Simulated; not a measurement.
# C on W(100): change of the work function, part 2 of 2

Wanted: Δφ(θ) for C/W(100), starting from the bridge site.

Plane-wave DFT, PBE, built-in PAW.

So far, work function, upper face (eV): step 2 (the clean slab) 4.14; step 3 (21 atoms, coverage 0.25 ML, cell 2x2) 4.89; step 4 (22 atoms, coverage 0.5 ML, cell 2x2) 5.70.

## Step 5: The covered slab, k-mesh 10×10×1, coverage 1 ML

System of this step: W5C (C/W(100)). The cell holds 6 atoms: 5 W and 1 C. Its edges and angles: a = 3.160 Å, b = 3.160 Å, c = 26.006 Å, α = 90.0°, β = 90.0°, γ = 90.0°. Vacuum lies along c.

input.yaml reads:

```yaml
crystal:
  lattice:
    - [3.16, 0.0, 0.0]
    - [0.0, 3.16, 0.0]
    - [0.0, 0.0, 26.0057763216]
  atoms:
    - { symbol: W, position: [0.0, 0.0, 0.3460769595] }
    - { symbol: W, position: [0.5, 0.5, 0.4068326924] }
    - { symbol: W, position: [0.0, 0.0, 0.4674707377] }
    - { symbol: W, position: [0.5, 0.5, 0.5306593944] }
    - { symbol: W, position: [0.0, 0.0, 0.5854810292] }
    - { symbol: C, position: [0.5, 0.0, 0.6539230405] }
kpoints:
  mp_grid: { grid: [10, 10, 1] }
hamiltonian:
  xc: pbe
scf:
  occupations: { method: fermi_dirac, width: 0.1 }
  convergence: { dr2_threshold: 1.0e-08 }
efield:
  axis: 3
  dipole_correction: true
  ramp_position: 0.97
  ramp_width: 0.06
relax:
  f_tol: 0.02
  max_steps: 60
  constraints: [{ sites: [0, 1] }]
output:
  bader: true
  write_potential: true
  write_density: true
  volumetric_format: npy
```

Run with:

```bash
$ dft run input.yaml --threads 4 --pin off --max-ram 12288MiB --backend cpu --events-out ev --progress --plain --runs-dir out
```

Elapsed: 76 s, on 4 threads of Arm Neoverse V1, shared host; peak memory 0.72 GiB.

Relaxation path:

```tsv
step	energy less that of the first step (eV)	largest force component (eV/Å)
1	0.0000	5.2898
2	-1.3810	3.0876
3	-1.8930	0.3961
4	-1.8898	0.4751
5	-1.9158	0.0155
```

Relaxation step 4 was tried and not accepted.

Forces are held to the 4 operations that the run works with; a distortion that breaks them can't arise in this run.

The atoms that moved most (Å):

```tsv
atom	dx	dy	dz	length
C6	0.000	0.000	-0.420	0.420
W5	0.000	0.000	0.227	0.227
W4	0.000	0.000	-0.062	0.062
W3	0.000	0.000	0.037	0.037
```

The relaxed structure:

```xyz
6
Lattice="3.1600 0.0000 0.0000 0.0000 3.1600 0.0000 0.0000 0.0000 26.0058" Properties=species:S:1:pos:R:3
W     0.0000    0.0000    9.0000
W     1.5800    1.5800   10.5800
W     0.0000    0.0000   12.1939
W     1.5800    1.5800   13.7379
W     0.0000    0.0000   15.4530
C     1.5800    0.0000   16.5857
```

The relaxation took 5 steps and lowered the energy by 1.9 eV; the largest force on the free atoms ends at 0.015 eV/Å.

The covered face has 6.38 eV, +2.24 eV against the clean one; the bare back face has moved by -0.05 eV, a measure of how thin the slab is.

## Step 6: Work function against coverage

This step: plane-wave DFT, PBE, built-in PAW; work function against coverage.

The runs are now put side by side.

Numbers from this step:

- work function of the clean face: 4.140 eV
- largest change of the work function: 2.245 eV

Work function of the covered face against coverage:

```tsv
coverage (adsorbates/nm²)	work function of the covered face (eV)
0.00	4.14
2.50	4.89
5.01	5.70
10.01	6.38
```

The dipole per adsorbate comes from the change of the cell's dipole. Coverage, by row:

```tsv
coverage (1/nm²)	coverage (ML)	work function (eV)	change (eV)	dipole per adsorbate, positive end outwards (debye)	mean height of the added atoms over the highest substrate atom (Å)
2.504	0.25	4.887	0.7463	-0.786	1.322
5.007	0.5	5.698	1.558	-0.822	1.335
10.01	1	6.385	2.245	-0.608	1.133
```

## Step 7: The slab at 0.25 ML, atoms frozen

This step: plane-wave DFT, PBE, built-in PAW.

System of this step: W20C (C/W(100)). The cell holds 21 atoms: 20 W and 1 C. Its edges and angles: a = 6.320 Å, b = 6.320 Å, c = 26.006 Å, α = 90.0°, β = 90.0°, γ = 90.0°. Vacuum lies along c.

To see where the charge goes, the covered slab, the bare substrate and the adsorbate layer are each run at the same frozen positions and on the same grid.

input.yaml reads:

```yaml
crystal:
  lattice:
    - [6.32, 0.0, 0.0]
    - [0.0, 6.32, 0.0]
    - [0.0, 0.0, 26.0057763216]
  atoms:
    - { symbol: W, position: [0.0, 0.0, 0.3460769595] }
    - { symbol: W, position: [0.25, 0.25, 0.4068326924] }
    - { symbol: W, position: [0.0020300321, 0.0, 0.4678604222] }
    - { symbol: W, position: [0.25, 0.2520590443, 0.5302539577] }
    - { symbol: W, position: [0.0278628313, 0.0, 0.5924101427] }
    - { symbol: W, position: [0.0, 0.5, 0.3460769595] }
    - { symbol: W, position: [0.25, 0.75, 0.4068326924] }
    - { symbol: W, position: [-0.0016761816, 0.5, 0.4675743484] }
    - { symbol: W, position: [0.25, 0.7479409557, 0.5302539577] }
    - { symbol: W, position: [-0.0270389244, 0.5, 0.585814559] }
    - { symbol: W, position: [0.5, 0.0, 0.3460769595] }
    - { symbol: W, position: [0.75, 0.25, 0.4068326924] }
    - { symbol: W, position: [0.4979699679, 0.0, 0.4678604222] }
    - { symbol: W, position: [0.75, 0.2488620885, 0.5297075004] }
    - { symbol: W, position: [0.4721371687, 0.0, 0.5924101427] }
    - { symbol: W, position: [0.5, 0.5, 0.3460769595] }
    - { symbol: W, position: [0.75, 0.75, 0.4068326924] }
    - { symbol: W, position: [0.5016761816, 0.5, 0.4675743484] }
    - { symbol: W, position: [0.75, 0.7511379115, 0.5297075004] }
    - { symbol: W, position: [0.5270389244, 0.5, 0.585814559] }
    - { symbol: C, position: [0.25, 0.0, 0.6432629391] }
kpoints:
  mp_grid: { grid: [5, 5, 1] }
hamiltonian:
  xc: pbe
scf:
  occupations: { method: fermi_dirac, width: 0.1 }
  convergence: { dr2_threshold: 1.0e-08 }
efield:
  axis: 3
  dipole_correction: true
  ramp_position: 0.97
  ramp_width: 0.06
output:
  write_potential: true
  write_density: true
  volumetric_format: npy
```

The job ended after 1.8 min (4 threads; peak memory 4 GiB).

Numbers from this step:

| Property | Result |
| --- | --- |
| energy at zero smearing | -207926.3594 eV |
| work function, upper face | 4.886 eV |
| work function, lower face | 4.254 eV |
| dipole along the normal | -0.1395 e·Å |
| step between the vacuum levels | 0.6322 eV |

The work function of the upper face is 4.89 eV.

## Step 8: The substrate of the 0.25 ML cell alone

System of this step: C/W(100), substrate alone, atoms held. The cell holds 20 atoms: 20 W. Its edges and angles: a = 6.320 Å, b = 6.320 Å, c = 26.006 Å, α = 90.0°, β = 90.0°, γ = 90.0°. Vacuum lies along c.

The second part, atoms unmoved.

Changes to input.yaml since step 7:

```diff
@@ -26,3 +26,2 @@
     - { symbol: W, position: [0.5270389244, 0.5, 0.585814559] }
-    - { symbol: C, position: [0.25, 0.0, 0.6432629391] }
 kpoints:
```

Elapsed: 1.7 min, on 4 threads; peak memory 3.9 GiB; 6.7 min of CPU time.

Numbers from this step:

| Quantity | Value |
| --- | --- |
| energy at zero smearing | -207675.7384 eV |
| work function, upper face | 4.294 eV |
| work function, lower face | 4.243 eV |
| dipole along the normal | -0.01116 e·Å |
| step between the vacuum levels | 0.05056 eV |

The work function of the upper face is 4.29 eV.

## Step 9: The adsorbate layer of the 0.25 ML cell alone

System of this step: C/W(100), adsorbate layer alone, atoms held. The cell holds 1 atom: 1 C. Cell: a = 6.320 Å, b = 6.320 Å, c = 26.006 Å, α = 90.0°, β = 90.0°, γ = 90.0°. Vacuum lies along c.

The third part; a free layer of atoms may carry a moment, so spin is on.

input.yaml, the sections that differ from step 8:

```yaml
crystal:
  lattice:
    - [6.32, 0.0, 0.0]
    - [0.0, 6.32, 0.0]
    - [0.0, 0.0, 26.0057763216]
  atoms:
    - { symbol: C, position: [0.25, 0.0, 0.6432629391], spin: 1.0 }
magnetization:
  spin_polarized: true
# kpoints, hamiltonian, scf, efield, output: as in step 8
```

Elapsed: 6.6 s, on 4 threads; peak memory 0.96 GiB; 24 s of CPU time.

This step gave:

| Quantity | Value |
| --- | --- |
| energy at zero smearing | -243.0418 eV |
| total moment | 2.000 μB |
| site moments | 1.990 μB |
| work function, upper face | 6.029 eV |
| dipole along the normal | -2.82e-7 e·Å |

Site moment by atom:

```tsv
atom	site moment (μB)
C1	1.99
```

The free layer carries a moment of 2.0 μB a cell.

## Step 10: Density difference at 0.25 ML

This step: plane-wave DFT, PBE, built-in PAW; density difference on adsorption.

The densities of the parts are taken from that of the whole and averaged over planes; the first moment of what is left gives the step in the potential.

This step gave:

| Quantity | Value |
| --- | --- |
| largest charge moved | -0.004759 e/Å² |
| potential step from the moved charge | 0.5815 eV |

The electron density difference oscillates, so the rows of the table below give means over windows of 1 Å about each position, cut where the curve ends. Its maxima inside the range that stand out by 2 % of the span (Å: e/Å³): 10.3: 2.0e-4, 13.6: 0.00268, 14.9: 5.4e-4, 16.5: 0.00819. Its minima: 9.5: -3.8e-4, 12.6: -9.5e-4, 14.4: -0.00242, 15.5: -0.00680, 17.5: -6.5e-4.

Planar mean, whole system less its parts. The electron density difference by z; means over each step:

```tsv
z (Å)	electron density difference (e/Å³)
4	-3.5e-7
5	-2.5e-6
6	-1.2e-5
7	-6.2e-6
8	1.4e-4
9	-1.3e-4
10	-8.1e-6
11	-3.5e-5
12	-1.5e-4
13	4.3e-4
14	8.9e-5
15	-0.00250
16	-2.4e-4
17	0.00312
18	-5.0e-4
19	-1.6e-4
20	-2.7e-5
21	-3.5e-6
22	-4.0e-7
```

Planar mean, whole system less its parts. Electrons moved below z against z:

```tsv
z (Å)	electrons moved below z (e/Å²)
4	-1.7e-7
5	-1.3e-6
6	-7.8e-6
7	-2.7e-5
8	6.3e-5
9	8.5e-5
10	-9.4e-5
11	-4.3e-5
12	-8.9e-5
13	-4.2e-4
14	0.00113
15	-8.0e-5
16	-0.00473
17	7.5e-4
18	3.6e-4
19	7.1e-5
20	9.8e-6
21	1.1e-6
22	8.1e-8
```

## Step 11: A changed input

This step: plane-wave DFT, PBE, built-in PAW.

System of this step: W5C (C/W(100)). The cell holds 6 atoms: 5 W and 1 C. Cell: a = 3.160 Å, b = 3.160 Å, c = 26.006 Å, α = 90.0°, β = 90.0°, γ = 90.0°. Vacuum lies along c.

An input spoilt on purpose, to show how the run answers: it repeats the earlier run at 1 ML with crystal.atoms[0].spin to 2.0, and scf.max_iter set to 100.

input.yaml reads:

```yaml
crystal:
  lattice:
    - [3.16, 0.0, 0.0]
    - [0.0, 3.16, 0.0]
    - [0.0, 0.0, 26.0057763216]
  atoms:
    - { symbol: W, position: [0.0, 0.0, 0.3460769595], spin: 2.0 }
    - { symbol: W, position: [0.5, 0.5, 0.4068326924] }
    - { symbol: W, position: [0.0, 0.0, 0.4674707377] }
    - { symbol: W, position: [0.5, 0.5, 0.5306593944] }
    - { symbol: W, position: [0.0, 0.0, 0.5854810292] }
    - { symbol: C, position: [0.5, 0.0, 0.6539230405] }
kpoints:
  mp_grid: { grid: [10, 10, 1] }
hamiltonian:
  xc: pbe
scf:
  occupations: { method: fermi_dirac, width: 0.1 }
  convergence: { dr2_threshold: 1.0e-08 }
  max_iter: 100
efield:
  axis: 3
  dipole_correction: true
  ramp_position: 0.97
  ramp_width: 0.06
relax:
  f_tol: 0.02
  max_steps: 60
  constraints: [{ sites: [0, 1] }]
output:
  bader: true
  write_potential: true
  write_density: true
  volumetric_format: npy
```

The job ended after 0.02 s (4 threads; peak memory 0.031 GiB).

The input was rejected at the start.

The program's message: “Error: inconsistent input (magnetization.spin_polarized): false but per-atom `spin:`, `per_species`, `initial_magnetization`, `magnetic_field`, or `spin_locking` is set”

The fault put into the input: a moment without spin polarisation.

## Step 12: Varying the input: crystal.symmetry = {"detect": false}

System of this step: W(100). The cell holds 5 atoms: 5 W. Cell: a = 3.160 Å, b = 3.160 Å, c = 24.320 Å, α = 90.0°, β = 90.0°, γ = 90.0°. Vacuum lies along c.

Another changed input: it repeats the earlier run at 0 ML with crystal.symmetry to detect: false.

input.yaml, the sections that differ from step 11:

```yaml
crystal:
  lattice:
    - [3.16, 0.0, 0.0]
    - [0.0, 3.16, 0.0]
    - [0.0, 0.0, 24.32]
  atoms:
    - { symbol: W, position: [0.0, 0.0, 0.3700657895] }
    - { symbol: W, position: [0.5, 0.5, 0.4350328947] }
    - { symbol: W, position: [0.0, 0.0, 0.5] }
    - { symbol: W, position: [0.5, 0.5, 0.5649671053] }
    - { symbol: W, position: [0.0, 0.0, 0.6299342105] }
  symmetry: { detect: false }
scf:
  occupations: { method: fermi_dirac, width: 0.1 }
  convergence: { dr2_threshold: 1.0e-08 }
output:
  write_potential: true
  write_density: true
  volumetric_format: npy
# kpoints, hamiltonian, efield, relax: as in step 11
```

The job ended after 66 s (4 threads; peak memory 0.75 GiB).

Relaxation path:

```tsv
step	energy less that of the first step (eV)	largest force component (eV/Å)
1	0.0000	1.5825
2	0.1578	2.6440
3	-0.1183	0.0814
4	-0.1187	0.0292
5	-0.1188	0.0011
```

Relaxation step 2 was tried and not accepted.

The atoms that moved most (Å):

```tsv
atom	dx	dy	dz	length
W5	0.000	0.000	-0.093	0.093
W4	0.000	0.000	0.062	0.062
```

Final coordinates:

```xyz
5
Lattice="3.1600 0.0000 0.0000 0.0000 3.1600 0.0000 0.0000 0.0000 24.3200" Properties=species:S:1:pos:R:3
W     0.0000    0.0000    9.0000
W     1.5800    1.5800   10.5800
W     0.0000    0.0000   12.1576
W     1.5800    1.5800   13.8017
W     0.0000    0.0001   15.2272
```

This step gave:

```yaml
energy_at_zero_smearing: -51918.9410 eV
work_function_upper_face: 4.140 eV
work_function_lower_face: 4.250 eV
dipole_along_the_normal: 0.006055 e·Å
step_between_the_vacuum_levels: -0.1097 eV
```

```tsv
quantity	this run	earlier run	difference
work function, upper face (eV)	4.140	4.140	-2.8e-4
work function, lower face (eV)	4.250	4.249	1.9e-4
dipole along the normal (e·Å)	0.006055	0.006030	2.6e-5
```

Nothing in the table moves by 0.01 in its unit (for the dipole 0.5 % and 5e-5 e·Å). The run took 44 SCF cycles against 36.

First to last step the energy falls by 0.119 eV; the largest move, 0.09 Å, is that of W5. Judged within 0.08 Å, the space group went from P4/mmm to P4mm.

## Step 13: Outcome

| Quantity | Value |
| --- | --- |
| work function of the clean face | 4.14 eV |
| work function at 0.25 ML | 4.89 eV |
| work function at 0.5 ML | 5.70 eV |
| work function at 1 ML | 6.38 eV |
| dipole per adsorbate at 0.25 ML, positive end outwards | -0.79 D |
| step of the potential from the moved charge at 0.25 ML, upper less lower side, atoms held | 0.582 eV |

In words: C raises the work function of W(100) at the lowest coverage, by 0.75 eV: the adsorbate layer has its negative end outwards. The slab has 5 layers, at the tabulated experimental lattice constant, one starting site was run, and quantum-size effects of a slab this thin can reach one or two tenths of an eV.

[Logs are printed without paths, hosts, clocks, repeated set-up lines and the standing remarks that a program may print on its own settings, such as how far it seeks lower states.]

[Hosts, paths, dates, database ids (printed as entryN), source tags and the programs' standing remarks are cut or masked in the printed files.]

[Maps of the electrostatic potential energy from the program leave out the sawtooth potential of an applied field or a dipole correction, so their vacuum need not be flat; planar profiles and work functions include it.]
